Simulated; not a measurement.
**MoSi2P4 bilayer (AB) in a perpendicular field**

Wanted: the out-of-plane response of the MoSi2P4 bilayer (AB). A positive field points along +c.

Method: plane-wave DFT, PBEsol-D3(BJ), built-in PAW, in the first sound run; inputs show where later runs differ.

Most raw output is cut from this account.

## (1) Set-up

The cell holds 14 atoms: 8 P, 4 Si and 2 Mo. Cell: a = 3.480 Å, b = 3.480 Å, c = 70.427 Å, α = 90.0°, β = 90.0°, γ = 120.0°. Regions: layer 1: MoSi2P4, 7 atoms (4 P, 2 Si and 1 Mo); layer 2: MoSi2P4, 7 atoms (4 P, 2 Si and 1 Mo). Vacuum lies along c.

## (2) Relaxing the slab

The starting cell is a guess, so the in-plane lattice and the atoms are relaxed first, with the slab cut off from its images along the normal.

input.yaml reads:

```yaml
crystal:
  lattice:
    - [3.48, 0.0, 0.0]
    - [-1.74, 3.0137684052, 0.0]
    - [0.0, 0.0, 70.4274456885]
  atoms:
    - { symbol: P, position: [0.0, 0.0, 0.3599449015] }
    - { symbol: Si, position: [0.3333333333, 0.6666666667, 0.3690952794] }
    - { symbol: P, position: [0.3333333333, 0.6666666667, 0.3990551903] }
    - { symbol: Mo, position: [0.0, 0.0, 0.4186132428] }
    - { symbol: P, position: [0.3333333333, 0.6666666667, 0.4381712953] }
    - { symbol: Si, position: [0.3333333333, 0.6666666667, 0.4681312063] }
    - { symbol: P, position: [0.0, 0.0, 0.4772815841] }
    - { symbol: P, position: [0.3333333333, 0.6666666667, 0.5227184159] }
    - { symbol: Si, position: [0.6666666667, 0.3333333333, 0.5318687937] }
    - { symbol: P, position: [0.6666666667, 0.3333333333, 0.5618287047] }
    - { symbol: Mo, position: [0.3333333333, 0.6666666667, 0.5813867572] }
    - { symbol: P, position: [0.6666666667, 0.3333333333, 0.6009448097] }
    - { symbol: Si, position: [0.6666666667, 0.3333333333, 0.6309047206] }
    - { symbol: P, position: [0.3333333333, 0.6666666667, 0.6400550985] }
  periodic: [true, true, false]
kpoints:
  mp_grid: { grid: [12, 12, 1] }
hamiltonian:
  xc: pbesol
  dispersion: d3bj
scf:
  occupations: { method: fermi_dirac, width: 0.05 }
  convergence: { dr2_threshold: 1.0e-09 }
relax:
  f_tol: 0.004
  max_steps: 90
  cell: {}
output:
  write_potential: true
  write_density: true
  volumetric_format: npy
```

Started as:

```
dft run input.yaml --threads 8 --pin off --max-ram 12288MiB --backend cpu --events-out ev --progress --plain --runs-dir out
```

Wall time 2.1 min (8 threads of AMD EPYC 7B13 (Zen 3), shared host); peak memory 2.2 GiB.

Step by step:

| step | energy less that of the first step (eV) | largest force component (eV/Å) | volume (Å³) |
| --- | --- | --- | --- |
| 1 | 0.0000 | 3.3659 | 738.64 |
| 2 | -2.2396 | 1.9392 | 735.64 |
| 3 | -3.1005 | 0.6993 | 722.11 |
| 4 | -3.3857 | 0.1457 | 707.04 |
| 5 | -3.4988 | 0.1224 | 698.77 |
| 6 | -3.5256 | 0.0726 | 696.55 |
| 7 | -3.5265 | 0.1380 | 697.27 |
| 8 | -3.5282 | 0.0025 | 696.86 |
| 9* | -3.5263 | 0.0025 | 696.86 |

Relaxation steps marked * repeat the geometry before them on a plane-wave basis chosen anew for their cell, so energy and pressure can jump there.

Forces are held to the 6 operations that the run works with; a distortion that breaks them can't arise in this run.

| cell as run | before | after | change |
| --- | --- | --- | --- |
| a (Å) | 3.480 | 3.380 | -2.9 % |
| b (Å) | 3.480 | 3.380 | -2.9 % |

The atoms that moved most (Å, along periodic axes as changes of fractional coordinates times the final cell, across vacuum about the mean position):

| atom | dx | dy | dz | length |
| --- | --- | --- | --- | --- |
| P1 | 0.000 | 0.000 | -0.940 | 0.940 |
| P14 | 0.000 | 0.000 | 0.939 | 0.939 |
| Si2 | 0.000 | 0.000 | -0.530 | 0.530 |
| Si13 | 0.000 | 0.000 | 0.528 | 0.528 |
| P3 | 0.000 | 0.000 | -0.411 | 0.411 |
| P12 | 0.000 | 0.000 | 0.410 | 0.410 |
| Mo4 | 0.000 | 0.000 | -0.359 | 0.359 |
| Mo11 | 0.000 | 0.000 | 0.358 | 0.358 |

The lattice constant a goes from 3.480 to 3.380 Å.

## (3) Atoms held, field 0, start network

A sawtooth potential applies the field, turning back in the middle of the vacuum. With the dipole correction the typed value is the field outside the slab. The induced dipole is small, so the SCF threshold is tight.

The cell differs from the one that the last finished run ended in (c 70.427 → 39.606 Å).

input.yaml reads:

```yaml
crystal:
  lattice:
    - [3.3801548456, 0.0, 0.0]
    - [-1.6900774228, 2.9272999651, 0.0]
    - [0.0, 0.0, 39.6059491223]
  atoms:
    - { symbol: P, position: [0.0, 0.0, 0.2272385891] }
    - { symbol: Si, position: [0.3333333333, 0.6666666667, 0.2538674175] }
    - { symbol: P, position: [0.3333333333, 0.6666666667, 0.310140104] }
    - { symbol: Mo, position: [0.0, 0.0, 0.3462227125] }
    - { symbol: P, position: [0.3333333333, 0.6666666667, 0.382331152] }
    - { symbol: Si, position: [0.3333333333, 0.6666666667, 0.438483417] }
    - { symbol: P, position: [0.0, 0.0, 0.4651579289] }
    - { symbol: P, position: [0.3333333333, 0.6666666667, 0.5349585231] }
    - { symbol: Si, position: [0.6666666667, 0.3333333333, 0.561541871] }
    - { symbol: P, position: [0.6666666667, 0.3333333333, 0.6177197367] }
    - { symbol: Mo, position: [0.3333333333, 0.6666666667, 0.6537808834] }
    - { symbol: P, position: [0.6666666667, 0.3333333333, 0.6898624936] }
    - { symbol: Si, position: [0.6666666667, 0.3333333333, 0.7461326459] }
    - { symbol: P, position: [0.3333333333, 0.6666666667, 0.7727614109] }
kpoints:
  mp_grid: { grid: [18, 18, 1] }
  band_path:
    path: [[0, 0, 0], [0.5, 0, 0], [0.33333333, 0.33333333, 0], [0, 0, 0]]
    npoints: 16
hamiltonian:
  xc: pbesol
  dispersion: d3bj
scf:
  occupations: { method: fermi_dirac, width: 0.02585 }
  convergence: { dr2_threshold: 1.0e-10 }
efield:
  axis: 3
  dipole_correction: true
  ramp_position: 0.97
  ramp_width: 0.06
  amplitude: 0
output:
  dos: { projected: true, e_range: [-6, 5] }
  bader: true
  write_potential: true
  write_density: true
  volumetric_format: npy
  elf: true
```

Run time: 40 s. Hardware: 8 threads; peak memory 2 GiB; 5.2 min of CPU time.

Numbers from this step:

```yaml
dipole_along_the_normal: -0.002423 e·Å
gap_along_the_path: 0.7126 eV
smallest_direct_gap_along_the_path: 0.9975 eV
step_between_the_vacuum_levels: 0.04428 eV
ionisation_energy_upper_face: 5.177 eV
electron_affinity_upper_face: 4.464 eV
ionisation_energy_lower_face: 5.132 eV
gap_the_smaller_of_path_and_mesh: 0.7126 eV
```

The electron's electrostatic potential energy less the Fermi level oscillates, so the rows of the table below give means over windows of 4.03 Å about each position, cut where the curve ends. Its maxima inside the range that stand out by 2 % of the span (Å: eV): 11.7: -5.54, 15.7: -5.55, 19.8: -3.05, 23.9: -5.51, 27.9: -5.50. Its minima: 9.5: -8.66, 13.6: -11.4, 17.9: -8.71, 21.9: -8.66, 25.8: -11.3, 30.1: -8.62.

Running mean over a fixed 2.8 Å (it still follows the layers) of the planar mean; the ramp of the sawtooth is left out. Electron's electrostatic potential energy less the Fermi level against z; means over each step:

| z (Å) | electron's electrostatic potential energy less the Fermi level (eV) |
| --- | --- |
| 5.54 | 4.41 |
| 9.57 | -5.75 |
| 13.60 | -9.08 |
| 17.63 | -6.42 |
| 21.66 | -6.17 |
| 25.69 | -9.04 |
| 29.72 | -6.18 |
| 33.75 | 4.09 |

The density of states has structure finer than the step of the table below, so its rows give means over 0.25 eV, whole bins alone (the curve runs from -6 to 2.35 eV). Peaks (eV: height): -3.130: 16.0, -2.880: 17.5, -2.610: 14.3, -2.330: 13.9, -2.170: 23.9, -1.560: 12.5, 1.250: 13.1.

The density of states by energy, zero at the Fermi level of the run, which the smearing sets inside the gap; means over each step:

energy (eV), density of states (states/eV a cell) and a bar:
```
    -5.75        5.2 ############
    -5.50        7.5 #################
    -5.25        8.8 ####################
    -5.00        6.1 ##############
    -4.75        7.5 #################
    -4.50        6.4 ###############
    -4.25        7.1 ################
    -4.00        6.6 ###############
    -3.75        8.6 ####################
    -3.50        7.4 #################
    -3.25       11.7 ###########################
    -3.00       10.2 #######################
    -2.75       11.8 ###########################
    -2.50       10.2 #######################
    -2.25       13.1 ##############################
    -2.00        9.4 ######################
    -1.75        8.5 ###################
    -1.50        9.0 #####################
    -1.25        7.2 #################
    -1.00        3.5 ########
    -0.75        1.2 ###
    -0.50        0.4 #
    -0.25        0.0 
     0.00        0.0 
     0.25        0.0 
     0.50        1.7 ####
     0.75        4.2 ##########
     1.00        8.2 ###################
     1.25       11.5 ##########################
     1.50       10.1 #######################
     1.75        9.3 #####################
     2.00        6.6 ###############
```

Projected DOS per atom over height of the atomic layer and energy from the Fermi level. Layers: P Si P Mo P Si P P Si P Mo P Si P from below.

Ten even steps from '_' (0.00 states/eV) to '@' (2.07 states/eV), each cell a mean:
```
..::::--::::....::::--::::..
....::==::::::..::::++::::..
::::::@@::::....::::@@::::::
......@@..::::..::..%%......
______--__..________--______
____________________________
____________________________
____________________________
______::____________--______
..__::##::__....__::##::__..
::__::**::..====..::**::__::
==..--**::..----..--##--..++
++..--**--..----..==++--..++
++..==##--..----..--**==::**
==::--++--::====::--++--::==
--..::--::..----..::--::..::
::..::--::..--::..::--::..::
::::::--::..::::..::--::..::
....::--::..::::..::--::....
....----::........------....
::::==--==::::::::--::--::::
..::::::::::::::::::::::::..
```
Columns: height of the atomic layer (Å) from 9 to 30.6 (not evenly spaced); rows upwards: energy from the Fermi level (eV) from -5.96 to 2.32.

The electronic bands at the labelled points (eV, zero at the Fermi level of the run, which the smearing sets inside the gap):

| point | band 39 | band 40 | band 41 | band 42 | band 43 | band 44 | band 45 | band 46 |
| --- | --- | --- | --- | --- | --- | --- | --- | --- |
| Γ | -1.06 | -1.06 | -1.05 | -0.35 | 2.21 | 2.21 | 2.26 | 2.26 |
| halfway | -2.01 | -1.63 | -1.48 | -1.38 | 1.06 | 1.29 | 1.42 | 1.67 |
| M | -1.95 | -1.91 | -1.13 | -1.08 | 0.74 | 0.81 | 0.98 | 1.03 |
| halfway | -1.94 | -1.76 | -1.08 | -1.05 | 0.68 | 0.78 | 1.04 | 1.11 |
| K | -1.56 | -1.50 | -0.71 | -0.64 | 0.36 | 0.40 | 0.57 | 0.84 |
| halfway | -1.85 | -1.63 | -1.55 | -1.47 | 1.20 | 1.25 | 1.51 | 1.62 |
| Γ | -1.06 | -1.06 | -1.05 | -0.35 | 2.21 | 2.21 | 2.26 | 2.26 |

Electrostatic potential energy in the ca plane at fractional y = 0.667, with atoms of Si and P and Mo within 0.2 Å of it. With pseudopotentials it is smooth inside the atoms' cores, unlike the true potential.

Values in eV, 5 rows by 16 columns, each cell a mean:
```
  9   9   8   3  -1   5   7   5  -6  -2   6   7   4  -2   5   7
  9   9   9   5   0   0   5   1  -2   0   1   5  -1   0   6   6
  9   9   9   6 -16 -34  -8 -42  -3 -12 -39  -6 -39  -6   7  -6
  9   9   9   6 -23 -45 -14 -54  -6 -18 -51 -11 -51 -10   7 -12
  9   9   9   6  -3  -9   1 -10   0  -2  -9   2 -11   0   6   3
```
Columns run along c (16.0 Å, from fractional 0.13 to 0.53 of the cell; values clipped at the 3rd and 97th percentile), rows up along a (3.4 Å). Atoms in or near the plane, at fractional coordinates: Si at (0.25, 0.33), P at (0.31, 0.33), P at (0.38, 0.33), Si at (0.44, 0.33).

Valence density in the ca plane at fractional y = 0.667, with atoms of Si and P and Mo within 0.2 Å of it. It is the smooth field of the valence electrons, not physical close to the nuclei.

Values in e/Å³, 5 rows by 16 columns, each cell a mean:
```
0.00 0.00 0.03 0.23 0.38 0.16 0.08 0.19 0.48 0.38 0.16 0.08 0.22 0.39 0.16 0.07
0.00 0.00 0.02 0.18 0.40 0.24 0.16 0.35 0.40 0.39 0.31 0.15 0.30 0.38 0.13 0.14
0.00 0.00 0.01 0.09 0.35 0.31 0.55 0.55 0.43 0.53 0.54 0.50 0.29 0.30 0.09 0.41
0.00 0.00 0.01 0.08 0.29 0.27 0.67 0.39 0.45 0.52 0.43 0.62 0.21 0.27 0.08 0.47
0.00 0.00 0.02 0.15 0.41 0.30 0.28 0.52 0.40 0.45 0.47 0.25 0.35 0.36 0.11 0.23
```
Columns run along c (16.0 Å, from fractional 0.13 to 0.53 of the cell), rows up along a (3.4 Å). Atoms in or near the plane, at fractional coordinates: Si at (0.25, 0.33), P at (0.31, 0.33), P at (0.38, 0.33), Si at (0.44, 0.33).

ELF in the ca plane at fractional y = 0.667, with atoms of Si and P and Mo within 0.2 Å of it. It is the smooth field of the valence electrons, not physical close to the nuclei.

Values, 5 rows by 16 columns, each cell a mean:
```
0.00 0.04 0.41 0.72 0.65 0.35 0.12 0.31 0.22 0.21 0.30 0.11 0.46 0.67 0.51 0.11
0.00 0.02 0.26 0.60 0.72 0.50 0.36 0.61 0.28 0.37 0.59 0.33 0.60 0.70 0.36 0.36
0.00 0.00 0.03 0.19 0.51 0.47 0.80 0.44 0.47 0.56 0.47 0.80 0.41 0.47 0.14 0.80
0.00 0.00 0.02 0.13 0.36 0.46 0.85 0.20 0.45 0.48 0.28 0.87 0.34 0.34 0.13 0.84
0.00 0.01 0.15 0.44 0.72 0.55 0.57 0.73 0.38 0.51 0.70 0.54 0.61 0.66 0.25 0.57
```
Columns run along c (16.0 Å, from fractional 0.13 to 0.53 of the cell), rows up along a (3.4 Å). Atoms in or near the plane, at fractional coordinates: Si at (0.25, 0.33), P at (0.31, 0.33), P at (0.38, 0.33), Si at (0.44, 0.33).

The gap is 0.71 eV, with the valence edge 5.18 eV and the conduction edge 4.46 eV under the upper vacuum level.

## (4) Atoms held, field 0.03 V/Å

Edit input.yaml of step 3 so:

```diff
@@ -36,6 +36,4 @@
   ramp_width: 0.06
-  amplitude: 0
+  amplitude: 0.03
 output:
-  dos: { projected: true, e_range: [-6, 5] }
-  bader: true
   write_potential: true
@@ -43,2 +41 @@
   volumetric_format: npy
-  elf: true
```

The job ended after 26 s (8 threads; peak memory 1.8 GiB; 3.4 min of CPU time).

The dipole is 0.0346 e·Å, 0.0371 e·Å from its value without field, and the gap 0.699 eV.

## (5) Atoms held, field -0.03 V/Å

Edit input.yaml of step 4 so:

```diff
@@ -36,3 +36,3 @@
   ramp_width: 0.06
-  amplitude: 0.03
+  amplitude: -0.03
 output:
```

Run time: 25 s. Hardware: 8 threads; peak memory 1.8 GiB; 3.3 min of CPU time.

The dipole is -0.0395 e·Å, -0.0371 e·Å from its value without field, and the gap 0.726 eV.

## (6) Single point, field 0.15 V/Å

Edit input.yaml of step 5 so:

```diff
@@ -34,5 +34,5 @@
   dipole_correction: true
-  ramp_position: 0.97
-  ramp_width: 0.06
-  amplitude: -0.03
+  ramp_position: 0.9689
+  ramp_width: 0.0621
+  amplitude: 0.15
 output:
```

Run time: 26 s. Hardware: 8 threads; peak memory 1.8 GiB; 3.3 min of CPU time.

The dipole is 0.183 e·Å, 0.185 e·Å from its value without field, and the gap 0.640 eV.

## (7) Single point, field 0.25 V/Å

Edit input.yaml of step 6 so:

```diff
@@ -36,3 +36,3 @@
   ramp_width: 0.0621
-  amplitude: 0.15
+  amplitude: 0.25
 output:
```

Run time: 26 s. Hardware: 8 threads; peak memory 1.8 GiB; 3.3 min of CPU time.

The dipole is 0.306 e·Å, 0.309 e·Å from its value without field, and the gap 0.589 eV.

## (8) Single point, field -0.25 V/Å

Edit input.yaml of step 7 so:

```diff
@@ -36,4 +36,6 @@
   ramp_width: 0.0621
-  amplitude: 0.25
+  amplitude: -0.25
 output:
+  dos: { projected: true, e_range: [-6, 5] }
+  bader: true
   write_potential: true
@@ -41 +43,2 @@
   volumetric_format: npy
+  elf: true
```

It took 44 s on 8 threads; peak memory 2 GiB.

The dipole is -0.311 e·Å, -0.309 e·Å from its value without field, and the gap 0.636 eV.

## (9) Response, atoms held

This step: plane-wave DFT, PBEsol-D3(BJ), built-in PAW; response to a field along the normal, atoms held.

The dipoles give the slope, and the difference of two potentials shows where the field is screened.

This step gave:

* equivalent conductor thickness p/(ε₀AE): 22.59 Å
* distance between the outer atoms: 21.61 Å

Table of dipole of the cell by applied field:

| applied field (V/Å) | dipole of the cell (e·Å) |
| --- | --- |
| -0.250 | -0.311 |
| -0.030 | -0.0395 |
| 0.000 | -0.00242 |
| 0.030 | 0.0346 |
| 0.150 | 0.183 |
| 0.250 | 0.306 |

Local field over the applied field, running mean. From the potentials at -0.03 and 0.03 V/Å; running mean over 2.5 Å. Table of local field over applied field by z:

| z (Å) | local field over applied field |
| --- | --- |
| 5 | 0.995 |
| 6 | 0.961 |
| 7 | 0.780 |
| 8 | 0.431 |
| 9 | 0.123 |
| 10 | 0.0652 |
| 11 | 0.0893 |
| 12 | 0.0702 |
| 13 | 0.0415 |
| 14 | 0.0328 |
| 15 | 0.0523 |
| 16 | 0.0827 |
| 17 | 0.0628 |
| 18 | 0.0525 |
| 19 | 0.120 |
| 20 | 0.150 |
| 21 | 0.0858 |
| 22 | 0.0546 |
| 23 | 0.0768 |
| 24 | 0.0729 |
| 25 | 0.0440 |
| 26 | 0.0308 |
| 27 | 0.0505 |
| 28 | 0.0863 |
| 29 | 0.0769 |
| 30 | 0.0655 |
| 31 | 0.222 |
| 32 | 0.573 |
| 33 | 0.880 |
| 34 | 0.983 |
| 35 | 0.998 |

The induced electron density oscillates, so the rows of the table below give means over windows of 1 Å about each position, cut where the curve ends. Its first 14 maxima inside the range that stand out by 2 % of the span (Å: e/Å³ per V/Å): 7.9: 0.00369, 9.4: 7.9e-4, 11.0: 5.2e-4, 12.2: 8.0e-4, 14.5: 2.8e-4, 15.8: -2.3e-5, 17.3: 0.00127, 20.4: 0.00139, 21.4: 5.8e-4, 23.2: 4.4e-4, 24.4: 6.7e-4, 26.7: 3.2e-4, 28.0: -1.7e-5, 29.5: 0.00149. Its first 14 minima: 8.9: 4.2e-4, 10.1: -0.00149, 11.6: 1.7e-5, 12.9: -3.2e-4, 15.3: -7.1e-4, 16.4: -4.1e-4, 19.2: -0.00139, 21.1: 4.2e-4, 22.3: -0.00128, 23.9: 2.3e-5, 25.1: -2.5e-4, 27.4: -8.0e-4, 28.6: -5.2e-4, 30.2: -7.8e-4.

Electrons, planar mean, per unit field. The induced electron density by z; means over each step:

| z (Å) | induced electron density (e/Å³ per V/Å) |
| --- | --- |
| 5 | 2.4e-5 |
| 6 | 2.1e-4 |
| 7 | 0.00143 |
| 8 | 0.00315 |
| 9 | 7.5e-4 |
| 10 | -7.6e-4 |
| 11 | 2.1e-4 |
| 12 | 4.0e-4 |
| 13 | -1.0e-4 |
| 14 | 7.0e-5 |
| 15 | -2.8e-4 |
| 16 | -2.2e-4 |
| 17 | 6.3e-4 |
| 18 | -2.1e-4 |
| 19 | -1.0e-3 |
| 20 | 5.0e-4 |
| 21 | 6.8e-4 |
| 22 | -4.4e-4 |
| 23 | -2.6e-5 |
| 24 | 3.0e-4 |
| 25 | 2.7e-5 |
| 26 | -3.1e-6 |
| 27 | -1.8e-4 |
| 28 | -2.7e-4 |
| 29 | 3.9e-4 |
| 30 | 1.5e-5 |
| 31 | -0.00156 |
| 32 | -0.00290 |
| 33 | -7.2e-4 |
| 34 | -9.2e-5 |
| 35 | -1.2e-5 |

The smaller of the gaps on the path and on the k-mesh, counted as 0 under 0.03 eV. The gap by applied field:

| applied field (V/Å) | gap (eV) |
| --- | --- |
| -0.250 | 0.636 |
| -0.030 | 0.726 |
| 0.000 | 0.713 |
| 0.030 | 0.699 |
| 0.150 | 0.640 |
| 0.250 | 0.589 |

By hand: between -0.03 and 0.03 V/Å the dipole changes by 0.07411 e·Å, a slope of 1.235 e·Å²/V. A perfect conductor of thickness t has p = ε₀AEt, so t = 180.95 × 1.235 / 9.895 = 22.59 Å (e/ε₀ = 180.95 V·Å, A in Å²).

The induced dipole is that of a conductor 22.59 Å thick.

## (10) Field on, atoms free, field 0.1 V/Å

This step: plane-wave DFT, PBEsol-D3(BJ), built-in PAW.

Now the atoms may follow the field. A weak field makes forces of meV/Å to tens of meV/Å, so the force tolerance is set well below the usual one.

Edit input.yaml of step 8 so:

```diff
@@ -21,6 +21,3 @@
 kpoints:
-  mp_grid: { grid: [18, 18, 1] }
-  band_path:
-    path: [[0, 0, 0], [0.5, 0, 0], [0.33333333, 0.33333333, 0], [0, 0, 0]]
-    npoints: 16
+  mp_grid: { grid: [12, 12, 1] }
 hamiltonian:
@@ -36,6 +33,7 @@
   ramp_width: 0.0621
-  amplitude: -0.25
+  amplitude: 0.1
+relax:
+  f_tol: 0.001
+  max_steps: 60
 output:
-  dos: { projected: true, e_range: [-6, 5] }
-  bader: true
   write_potential: true
@@ -43,2 +41 @@
   volumetric_format: npy
-  elf: true
```

Run time: 21 s. Hardware: 8 threads; peak memory 1.4 GiB; 2.6 min of CPU time.

Hardly anything moved in the relaxation; the energy changed by under 0.2 meV an atom.

Numbers from this step:

```
dipole along the normal : 0.1218 e·Å
```

The relaxation took 4 steps and lowered the energy by 3.9e-5 eV; the largest force on the free atoms ends at 3.2e-4 eV/Å.

The dipole is 0.122 e·Å, 0.124 e·Å from its value without field, and the gap on the mesh 0.668 eV.

## (11) Relaxing in the field, field -0.1 V/Å

The opposite sign, again from the field-free geometry; the difference of the two cancels what relaxes without a field.

Edit input.yaml of step 10 so:

```diff
@@ -33,3 +33,3 @@
   ramp_width: 0.0621
-  amplitude: 0.1
+  amplitude: -0.1
 relax:
```

It took 21 s on 8 threads; peak memory 1.4 GiB.

Hardly anything moved in the relaxation; the energy changed by under 0.2 meV an atom.

This step gave:

```
dipole along the normal : -0.1266 e·Å
```

The relaxation took 4 steps and lowered the energy by 3.5e-5 eV; the largest force on the free atoms ends at 6.4e-4 eV/Å.

The dipole is -0.127 e·Å, -0.124 e·Å from its value without field, and the gap on the mesh 0.710 eV.

[end of part 1 of 2]

[Logs are printed without paths, hosts, clocks, repeated set-up lines and the standing remarks that a program may print on its own settings, such as how far it seeks lower states.]

[Hosts, paths, dates, database ids (printed as entryN), source tags and the programs' standing remarks are cut or masked in the printed files.]

[Maps of the electrostatic potential energy from the program leave out the sawtooth potential of an applied field or a dipole correction, so their vacuum need not be flat; planar profiles and work functions include it.]

[The density of states shown here was stored with 400 of the rows of the run's finer table, so its peaks can read low, often by over a quarter, or be missed, and its means over a window can be off by a tenth or more.]
